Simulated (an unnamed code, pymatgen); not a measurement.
**From a powder pattern to the unit cell**

Radiation: Mo Kα (mean) X-rays, λ = 0.71073 Å. One phase. It contains In, Cd and H. Its calculated density is 6.71 g/cm³.

Calculated pattern (pymatgen): kinematic powder X-ray diffraction, neutral independent atoms without anomalous dispersion, Lorentz-polarisation factor of an unpolarised beam without monochromator, no thermal factor. Listed are lines of intensity 1 or more between 0° and 35°, the first 20.

| 2θ (°) | I |
| --- | --- |
| 5.860 | 16.8 |
| 9.791 | 3.9 |
| 11.736 | 12.3 |
| 14.127 | 67.4 |
| 14.319 | 28.1 |
| 15.709 | 40.4 |
| 16.342 | 100.0 |
| 16.779 | 3.3 |
| 17.588 | 10.4 |
| 19.280 | 4.5 |
| 19.331 | 21.1 |
| 19.653 | 6.9 |
| 21.317 | 18.3 |
| 22.009 | 17.2 |
| 23.598 | 1.5 |
| 23.665 | 9.3 |
| 24.901 | 4.2 |
| 26.279 | 9.5 |
| 26.484 | 11.6 |
| 27.059 | 7.8 |

Find the lattice, the cell and the symmetry.

The lines index on orthorhombic axes, where 1/d² = h²/a² + k²/b² + l²/c². Least squares over the listed lines gives 1/a² = 0.036970, 1/b² = 0.102302 and 1/c² = 0.020693 Å⁻².

| 2θ (°) | 1/d² obs | hkl | 1/d² calc |
| --- | --- | --- | --- |
| 5.860 | 0.02069 | 001 | 0.02069 |
| 9.791 | 0.05767 | 101 | 0.05766 |
| 11.736 | 0.08277 | 002 | 0.08277 |
| 14.127 | 0.11974 | 102 | 0.11974 |
| 14.319 | 0.12300 | 011 | 0.12300 |
| 15.709 | 0.14788 | 200 | 0.14788 |
| 16.342 | 0.15996 | 111 | 0.15996 |
| 16.779 | 0.16857 | 201 | 0.16857 |
| 17.588 | 0.18508 | 012 | 0.18508 |
| 19.280 | 0.22205 | 112 | 0.22205 |
| 19.331 | 0.22322 | 103 | 0.22321 |
| 19.653 | 0.23064 | 202 | 0.23065 |
| 21.317 | 0.27088 | 211 | 0.27087 |
| 22.009 | 0.28854 | 013 | 0.28854 |
| 23.598 | 0.33109 | 004 | 0.33109 |
| 23.665 | 0.33295 | 212 | 0.33295 |
| 24.901 | 0.36807 | 104 | 0.36806 |
| 26.279 | 0.40920 | 020 | 0.40921 |
| 26.484 | 0.41550 | 302 | 0.41550 |
| 27.059 | 0.43339 | 014 | 0.43340 |

Cell: a = 5.2009 Å, b = 3.1265 Å, c = 6.9516 Å; volume 113.0 Å³. The axes may be named in another order, which changes the symbols below.

In the true structure no condition holds for general hkl: the lattice is primitive. Further conditions: hk0: h=2n (conditions on zones mark glide planes, those on rows screw axes). Absences alone leave P2_1ma, Pm2a and Pmma; intensities must choose among them. The listed lines don't settle it: they also obey conditions that the true group lacks (for one, hk0: h+k=2n), since the lines that break them are weak, overlapped or out of range. Groups such as P2_1mn, Pm2_1n, Pmmn, Pm2_1b, P2mb and Pmmb, each with conditions of its own, can't be excluded from this list.

The cell's mass is ρV/1.6605 = 456 u, which 2 × CdInH (228.24 u each) matches.

The pattern was computed from this structure, CdInH, Pmma (no. 51):

| site | atom | x | y | z |
| --- | --- | --- | --- | --- |
| 2f | In | 1/4 | 1/2 | 0.6224 |
| 2e | Cd | 1/4 | 0 | 0.2008 |
| 2a | H | 0 | 0 | 0 |

The structure is made up (other elements in a known structure type) and was relaxed with DFT (r2SCAN) in that symmetry; it need not be stable.

Wall times of the underlying runs (CdInH), all on 4 threads of AMD EPYC 7B13 (Zen 3), shared host:

| program | run | level | atoms | k-mesh | cutoff | wall time |
| --- | --- | --- | --- | --- | --- | --- |
| pymatgen | X-ray powder pattern | – | – | – | – | 1.8 s |
| unnamed code | cell relaxation | r2SCAN | 6 | 5×8×5 | 500 eV | 63 s |

[A formula made up here can match a known compound.]
